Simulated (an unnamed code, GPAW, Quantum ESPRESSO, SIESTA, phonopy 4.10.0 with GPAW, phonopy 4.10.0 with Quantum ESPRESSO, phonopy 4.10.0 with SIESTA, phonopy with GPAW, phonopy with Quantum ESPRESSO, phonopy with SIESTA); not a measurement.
# RbH3Pb (Pm-3m): modes at Γ in several programs

Wanted: relaxed cell and Γ modes of RbH3Pb (Pm-3m), from more than one program.

Calculated with Quantum ESPRESSO 7.5; DFT LDA, plane waves, GBRV ultrasoft pseudopotentials (first level).

The structure was built from a prototype and need not be the compound's stable phase.

## (1) Starting point

It takes space group Pm-3m (No. 221, cubic). The conventional cell has a = 4.978 Å, b = 4.978 Å, c = 4.978 Å, α = 90.00°, β = 90.00°, γ = 90.00°. Nearest to Rb lie 12 H at 3.52 Å. Pb has 6 H at 2.49 Å nearest. Nearest to H lie 2 Pb at 2.49 Å. Farther neighbours are not listed.

Structure file:

```cif
data_structure
_symmetry_space_group_name_H-M 'Pm-3m'
_symmetry_Int_Tables_number 221
_cell_length_a 4.9784
_cell_length_b 4.9784
_cell_length_c 4.9784
_cell_angle_alpha 90.000
_cell_angle_beta 90.000
_cell_angle_gamma 90.000
_cell_volume 123.39
loop_
_atom_site_label
_atom_site_type_symbol
_atom_site_symmetry_multiplicity
_atom_site_Wyckoff_symbol
_atom_site_fract_x
_atom_site_fract_y
_atom_site_fract_z
_atom_site_occupancy
Rb1 Rb 1 a 0.00000 0.00000 0.00000 1
Pb1 Pb 1 b 0.50000 0.50000 0.50000 1
H1 H 3 c 0.50000 0.50000 0.00000 1
```

## (2) A probe with smearing

A cheap run with smearing and empty bands tells whether the crystal has a gap, which sets the smearing width and the k meshes later on.

This step: DFT LDA, scalar-relativistic, plane waves, PAW; PAW set soft_1 (unnamed code).

input.yaml

```yaml
crystal:
  lattice:
    - [4.9784, 0.0, 0.0]
    - [0.0, 4.9784, 0.0]
    - [0.0, 0.0, 4.9784]
  atoms:
    - { symbol: Rb, position: [0.0, 0.0, 0.0] }
    - { symbol: Pb, position: [0.5, 0.5, 0.5] }
    - { symbol: H, position: [0.5, 0.5, 0.0] }
    - { symbol: H, position: [0.5, 0.0, 0.5] }
    - { symbol: H, position: [0.0, 0.5, 0.5] }
kpoints:
  mp_grid: { grid: [4, 4, 4] }
hamiltonian:
  xc: lda
  pseudopotentials: { kind: paw, paw: { folder: soft_1 }, xc_functional: pbe }
scf:
  occupations: { method: gaussian, width: 0.1 }
output:
  forces: true
  stress: true
  eigenvalues: true
```

The run is started by

```
> dft run input.yaml --threads 2 --pin off --max-ram 5120MiB --backend cpu --events-out ev --progress --plain --runs-dir out
```

Planned after this: relaxing the cell, Quantum ESPRESSO LDA; displaced cells, Quantum ESPRESSO LDA (own cell); from forces to phonons, Quantum ESPRESSO LDA (own cell); the level's own cell, GPAW LDA; forces on displaced atoms, GPAW LDA (own cell); force constants by phonopy, GPAW LDA (own cell); side by side: Quantum ESPRESSO LDA GBRV ultrasoft 40 (own cell) and GPAW LDA 650 (own cell); displaced cells, SIESTA LDA SZP; from forces to phonons, SIESTA LDA SZP; the two compared: Quantum ESPRESSO LDA GBRV ultrasoft 40 (own cell) and SIESTA LDA SZP; the ladder. Settings of the main run: X LDA, P GBRV ultrasoft, cutoff 40 Ry, smearing width 0.002 Ry, 6×6×6 k-mesh, own relaxed cell on, 1×1×1 supercell, displacement 0.03 Å, n displaced cells 3.

Before running: what should come out for the highest and lowest optical mode, Quantum ESPRESSO LDA GBRV ultrasoft 40 (own cell); and highest optical zone-centre mode (first level)?

With Quantum ESPRESSO LDA the optical modes of RbH3Pb at the zone centre run from 1226i to 383 cm⁻¹, so the structure is a saddle point at this level. Without the LO-TO term the highest polar mode is the transverse one. In the first level's cell, SIESTA LDA SZP misses Quantum ESPRESSO LDA GBRV ultrasoft 40 by 27 % of its largest frequency in size (root mean square). Each in its own relaxed cell, GPAW LDA 650 misses Quantum ESPRESSO LDA GBRV ultrasoft 40 by 5.4 % of its largest frequency in size (root mean square).

* highest and lowest optical mode, Quantum ESPRESSO LDA GBRV ultrasoft 40 (own cell): 383 and -1226 cm⁻¹
* highest and lowest optical mode, GPAW LDA 650 (own cell): 393 and -1313 cm⁻¹
* highest and lowest optical mode, SIESTA LDA SZP: 462 and -938 cm⁻¹
* highest optical zone-centre mode (no LO-TO term) (first level): 383.1 cm⁻¹

GPAW LDA 650 (own cell) and SIESTA LDA SZP stand 32 % apart by the same measure. Imaginary modes count as negative numbers here; near zero a small change of the force constants moves a frequency far, so these shares overstate differences in soft modes and another measure could rank the levels otherwise. Every level has imaginary modes at the zone centre, so this structure is a saddle point. No LO-TO term was added to the displaced-cell results, so polar modes near Γ lack their splitting. These are harmonic frequencies at zero temperature: anharmonic shifts and linewidths and thermal expansion are left out. Spin-orbit coupling is left out, which can matter for the heavy elements here. The unnamed code's run uses PAW files made for PBE under another functional. The structure is a hypothetical one, built on a prototype.

Wall times in the study that this comes from, which may hold more runs than are used here (LDA, RbH3Pb, 5 atoms), on shared hosts:

| program | run | k-mesh | cutoff | basis | supercell | hardware | wall time |
| --- | --- | --- | --- | --- | --- | --- | --- |
| unnamed code | SCF | 4×4×4 | 420 eV | – | – | 2 threads of Arm Neoverse V2 | 1.4 s |

[Host names and launcher messages were left out of these logs when they were recorded.]

[Logs are printed without paths, hosts, clocks, repeated set-up lines and the standing remarks that a program may print on its own settings, such as how far it seeks lower states.]

[Hosts, paths, dates, database ids (printed as entryN), source tags and the programs' standing remarks are cut or masked in the printed files.]
